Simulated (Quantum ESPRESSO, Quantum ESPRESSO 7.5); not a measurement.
**Evanescent states of BaF2, fluorite type, lattice constant set to 6.185 Å**

How good a tunnel barrier is BaF2, fluorite type, lattice constant set to 6.185 Å?

Main program and level: Quantum ESPRESSO 7.5; plane-wave DFT, LDA, PseudoDojo norm-conserving pseudopotentials.

### 1. Starting point

The structure is cubic, space group Fm-3m (No. 225). The conventional cell has a = 6.185 Å, b = 6.185 Å, c = 6.185 Å, α = 90.00°, β = 90.00°, γ = 90.00°. Nearest to Ba lie 8 F at 2.68 Å. F has 4 Ba at 2.68 Å nearest. Farther neighbours and most contacts between anions are not listed.

### 2. Ground state

pwcond needs a cell whose third axis lies along the current and stands perpendicular to the other two.

Input file scf.in:

```
&control
  prefix = 'scf'
  outdir = './out'
  pseudo_dir = './pseudo'
  calculation = 'scf'
  tprnfor = .true.
/
&system
  ibrav = 0
  nat = 6
  ntyp = 2
  ecutwfc = 72
  ecutrho = 288
  occupations = 'fixed'
  nbnd = 28
/
&electrons
  conv_thr = 1e-09
  mixing_beta = 0.6
  electron_maxstep = 120
/
ATOMIC_SPECIES
  Ba  137.3270  Ba.dojo-sr-lda-0.4.1-standard.upf
  F   18.9984  F.dojo-sr-lda-0.4.1-standard.upf
CELL_PARAMETERS angstrom
  4.37345544163880 0.00000000000000 0.00000000000000
  0.00000000000000 4.37345544163880 0.00000000000000
  0.00000000000000 0.00000000000000 6.18500000000000
ATOMIC_POSITIONS crystal
  Ba  0.000000000000 0.000000000000 0.000000000000
  F   0.500000000000 0.000000000000 0.250000000000
  F   0.000000000000 0.500000000000 0.250000000000
  Ba  0.500000000000 0.500000000000 0.500000000000
  F   0.500000000000 0.000000000000 0.750000000000
  F   0.000000000000 0.500000000000 0.750000000000
K_POINTS automatic
  6 6 4 0 0 0
```

Started as:

```
OMP_NUM_THREADS=1 mpirun -n 2 pw.x -nk 2 -in scf.in > scf.out
```

Log:

```text
Program PWSCF v.7.5 starts
[citation notice left out]

     Parallel version (MPI & OpenMP), running on       2 processor cores
     Number of MPI processes:                 2
     Threads/MPI process:                     1

     MPI processes distributed on     1 nodes
[...]
Current dimensions of program PWSCF are:
     Max number of different atomic species (ntypx) = 10
     Max number of k-points (npk) =  40000
     Max angular momentum in pseudopotentials (lmaxx) =  4
     Found identity + ( -0.5000 -0.5000 -0.5000) symmetry
     This is a supercell, fractional translations are disabled
     Message from routine setup:
     using ibrav=0 with symmetry is DISCOURAGED, use correct ibrav instead

     K-points division:     npool     =       2
     Subspace diagonalization in iterative solution of the eigenvalue problem:
     a serial algorithm will be used

     G-vector sticks info
     --------------------
     sticks:   dense  smooth     PW     G-vecs:    dense   smooth      PW
     Sum        1565    1565    437                65995    65995   10085

     Using Slab Decomposition

     bravais-lattice index     =            0
     lattice parameter (alat)  =       8.2646  a.u.
     unit-cell volume          =     798.3360 (a.u.)^3
     number of atoms/cell      =            6
     number of atomic types    =            2
     number of electrons       =        48.00
     number of Kohn-Sham states=           28
     kinetic-energy cutoff     =      72.0000  Ry
     charge density cutoff     =     288.0000  Ry
     scf convergence threshold =      1.0E-09
     mixing beta               =       0.6000
     number of iterations used =            8  plain     mixing
     Exchange-correlation= SLA  PW   NOGX NOGC
                           (   1   4   0   0   0   0   0)

     celldm(1)=   8.264633  celldm(2)=   0.000000  celldm(3)=   0.000000
     celldm(4)=   0.000000  celldm(5)=   0.000000  celldm(6)=   0.000000

     crystal axes: (cart. coord. in units of alat)
               a(1) = (   1.000000   0.000000   0.000000 )
               a(2) = (   0.000000   1.000000   0.000000 )
               a(3) = (   0.000000   0.000000   1.414214 )

     reciprocal axes: (cart. coord. in units 2 pi/alat)
               b(1) = (  1.000000  0.000000  0.000000 )
               b(2) = (  0.000000  1.000000  0.000000 )
               b(3) = (  0.000000  0.000000  0.707107 )

     PseudoPot. # 1 for Ba read from file:
     ./pseudo/Ba.dojo-sr-lda-0.4.1-standard.upf
     Pseudo is Norm-conserving + core correction, Zval = 10.0
     Generated using ONCVPSP code by D. R. Hamann
     Using radial grid of 1912 points,  6 beta functions with:
                l(1) =   0
                l(2) =   0
                l(3) =   1
                l(4) =   1
                l(5) =   2
                l(6) =   2

     PseudoPot. # 2 for F  read from file:
     ./pseudo/F.dojo-sr-lda-0.4.1-standard.upf
     Pseudo is Norm-conserving + core correction, Zval =  7.0
     Generated using ONCVPSP code by D. R. Hamann
     Using radial grid of  824 points,  5 beta functions with:
                l(1) =   0
                l(2) =   0
                l(3) =   1
                l(4) =   1
                l(5) =   2

     atomic species   valence    mass     pseudopotential
     Ba               10.00   137.32700     Ba( 1.00)
     F                 7.00    18.99840     F ( 1.00)

     16 Sym. Ops., with inversion, found

   Cartesian axes

     site n.     atom                  positions (alat units)
         1        Ba     tau(   1) = (   0.0000000   0.0000000   0.0000000  )
         2        F      tau(   2) = (   0.5000000   0.0000000   0.3535534  )
         3        F      tau(   3) = (   0.0000000   0.5000000   0.3535534  )
         4        Ba     tau(   4) = (   0.5000000   0.5000000   0.7071068  )
         5        F      tau(   5) = (   0.5000000   0.0000000   1.0606602  )
         6        F      tau(   6) = (   0.0000000   0.5000000   1.0606602  )

     number of k points=    30
                       cart. coord. in units 2pi/alat
        k(    1) = (   0.0000000   0.0000000   0.0000000), wk =   0.0138889
        k(    2) = (   0.0000000   0.0000000   0.1767767), wk =   0.0277778
        k(    3) = (   0.0000000   0.0000000  -0.3535534), wk =   0.0138889
        k(    4) = (   0.0000000   0.1666667   0.0000000), wk =   0.0555556
        k(    5) = (   0.0000000   0.1666667   0.1767767), wk =   0.1111111
        k(    6) = (   0.0000000   0.1666667  -0.3535534), wk =   0.0555556
        k(    7) = (   0.0000000   0.3333333   0.0000000), wk =   0.0555556
        k(    8) = (   0.0000000   0.3333333   0.1767767), wk =   0.1111111
        k(    9) = (   0.0000000   0.3333333  -0.3535534), wk =   0.0555556
        k(   10) = (   0.0000000  -0.5000000   0.0000000), wk =   0.0277778
[...]
k(   30) = (  -0.5000000  -0.5000000  -0.3535534), wk =   0.0138889

     Dense  grid:    65995 G-vectors     FFT dimensions: (  45,  45,  64)

     Estimated max dynamical RAM per process >     122.70 MB

     Estimated total dynamical RAM >     229.28 MB

     Initial potential from superposition of free atoms

     starting charge      47.9717, renormalised to      48.0000
     Starting wfcs are   26 randomized atomic wfcs +    2 random wfcs

     total cpu time spent up to now is        1.9 secs

     per-process dynamical memory:    99.9 Mb

     Self-consistent Calculation

     iteration #  1     ecut=    72.00 Ry     beta= 0.60
     Davidson diagonalization with overlap
     ethr =  1.00E-02,  avg # of iterations =  5.4

     total cpu time spent up to now is        5.5 secs

     total energy              =    -310.01908254 Ry
     estimated scf accuracy    <       0.77076484 Ry

     iteration #  2     ecut=    72.00 Ry     beta= 0.60
[...]
total energy              =    -310.24350859 Ry
     estimated scf accuracy    <       0.44269442 Ry

     iteration #  3     ecut=    72.00 Ry     beta= 0.60
[...]
total energy              =    -310.32648756 Ry
     estimated scf accuracy    <       0.00697932 Ry

     iteration #  4     ecut=    72.00 Ry     beta= 0.60
[...]
total energy              =    -310.32700998 Ry
     estimated scf accuracy    <       0.00159409 Ry

     iteration #  5     ecut=    72.00 Ry     beta= 0.60
[...]
total energy              =    -310.32724411 Ry
     estimated scf accuracy    <       0.00002236 Ry

     iteration #  6     ecut=    72.00 Ry     beta= 0.60
[...]
c_bands:  1 eigenvalues not converged
[...]
total energy              =    -310.32725578 Ry
     estimated scf accuracy    <       0.00000354 Ry

     iteration #  7     ecut=    72.00 Ry     beta= 0.60
[...]
total energy              =    -310.32725307 Ry
     estimated scf accuracy    <       0.00000579 Ry

     iteration #  8     ecut=    72.00 Ry     beta= 0.60
[...]
total energy              =    -310.32725426 Ry
     estimated scf accuracy    <          1.9E-09 Ry

     iteration #  9     ecut=    72.00 Ry     beta= 0.60
[...]
End of self-consistent calculation

          k = 0.0000 0.0000 0.0000 (  8247 PWs)   bands (ev):

   -20.0867 -19.7970 -15.9640 -15.7482 -15.6148 -15.5818  -5.2966  -5.2966
    -4.8667  -4.8667  -4.8667  -4.6830   1.2574   1.3035   1.3035   1.3035
     2.4790   2.4790   2.5301   2.5301   2.6979   2.7584   2.7584   2.7584
     9.3196   9.9214  11.8473  12.0343

          k = 0.0000 0.0000 0.1768 (  8212 PWs)   bands (ev):

   -20.0472 -19.8428 -15.9048 -15.7290 -15.6349 -15.6347  -5.2384  -5.2384
    -4.9349  -4.9349  -4.8428  -4.7131   1.4243   1.4243   1.4445   1.4812
     2.1392   2.1392   2.4610   2.4943   2.7385   2.7385   2.7837   2.7837
     9.7952  10.1448  11.8326  12.2209

          k = 0.0000 0.0000-0.3536 (  8176 PWs)   bands (ev):

   -19.9481 -19.9481 -15.7669 -15.7669 -15.6823 -15.6823  -5.0916  -5.0916
    -5.0916  -5.0916  -4.7811  -4.7811   1.7398   1.7398   1.7398   1.7398
     1.9323   1.9323   1.9427   1.9427   2.8105   2.8105   2.8105   2.8105
    10.5028  10.5028  11.9179  11.9180

          k = 0.0000 0.1667 0.0000 (  8252 PWs)   bands (ev):

   -20.0518 -19.7983 -15.9364 -15.7754 -15.6335 -15.6278  -5.2627  -5.2592
    -4.9235  -4.8909  -4.8854  -4.7595   1.3762   1.3826   1.4077   1.4909
     2.3944   2.4187   2.5167   2.5781   2.5993   2.6728   2.7087   2.7833
     9.7418  10.0493  11.9464  12.0279

          k = 0.0000 0.1667 0.1768 (  8221 PWs)   bands (ev):

   -20.0169 -19.8378 -15.8908 -15.7532 -15.6803 -15.6453  -5.2095  -5.2077
    -4.9469  -4.9437  -4.9027  -4.7872   1.4594   1.4723   1.5519   1.6955
     2.0947   2.1379   2.4823   2.4829   2.7027   2.7096   2.7228   2.7407
    10.1404  10.2787  11.9226  12.0891

          k = 0.0000 0.1667-0.3536 (  8232 PWs)   bands (ev):

   -19.9296 -19.9296 -15.7840 -15.7840 -15.6990 -15.6990  -5.0792  -5.0792
    -5.0791  -5.0791  -4.8488  -4.8487   1.7288   1.7288   1.7358   1.7358
     2.0040   2.0040   2.0918   2.0918   2.7519   2.7519   2.7765   2.7765
    10.6792  10.6792  11.9715  11.9718

[...]
highest occupied, lowest unoccupied level (ev):     2.8565    9.3196

!    total energy              =    -310.32725426 Ry
     estimated scf accuracy    <          7.7E-10 Ry

     The total energy is the sum of the following terms:
     one-electron contribution =    -111.06490684 Ry
     hartree contribution      =      82.87969075 Ry
     xc contribution           =     -70.10520702 Ry
     ewald contribution        =    -212.03683115 Ry

     convergence has been achieved in   9 iterations

     Forces acting on atoms (cartesian axes, Ry/au):

     atom    1 type  1   force =     0.00000000    0.00000000    0.00000000
     atom    2 type  2   force =     0.00000000    0.00000000   -0.00000001
     atom    3 type  2   force =     0.00000000    0.00000000   -0.00000001
     atom    4 type  1   force =     0.00000000    0.00000000    0.00000000
     atom    5 type  2   force =     0.00000000    0.00000000    0.00000001
     atom    6 type  2   force =     0.00000000    0.00000000    0.00000001

     Total force =     0.000000     Total SCF correction =     0.000002
     SCF correction compared to forces is large: reduce conv_thr to get better values

[...]
=------------------------------------------------------------------------------=
   JOB DONE.
=------------------------------------------------------------------------------=
```

It took 37 s on 2 MPI ranks of Intel Xeon Platinum 8488C (Sapphire Rapids), shared host; peak memory 0.32 GiB; 73 s of CPU time.

Read from the output:

```
free energy                          : -4222.2174 eV
valence top, on the run's zero       : 2.857 eV
conduction bottom, on the run's zero : 9.320 eV
gap by band count                    : 6.463 eV
```

The program's own clock; routines nest. Time by routine:

```csv
routine,wall time (s),calls
PWSCF,36.05,1
electrons,33.62,1
c_bands,29.82,9
cegterg,26.51,135
h_psi,21.56,724
vloc_psi,16.64,724
fftw,16.19,25574
sum_band,3.65,9
calbec,2.84,784
h_psi:calbec,2.51,724
add_vuspsi,2.18,724
init_run,1.81,1
wfcinit,1.34,1
init_us_2,1.04,300
```

The run needed 9 iterations to bring the estimated error under 1e-09 Ry.

[end of part 1 of 3]

[Logs are printed without paths, hosts, clocks, repeated set-up lines and the standing remarks that a program may print on its own settings, such as how far it seeks lower states.]

[Hosts, paths, dates, database ids (printed as entryN), source tags and the programs' standing remarks are cut or masked in the printed files.]

[Maps of the electrostatic potential energy from the unnamed code leave out the sawtooth potential of an applied field or a dipole correction, so their vacuum need not be flat; planar profiles and work functions include it.]
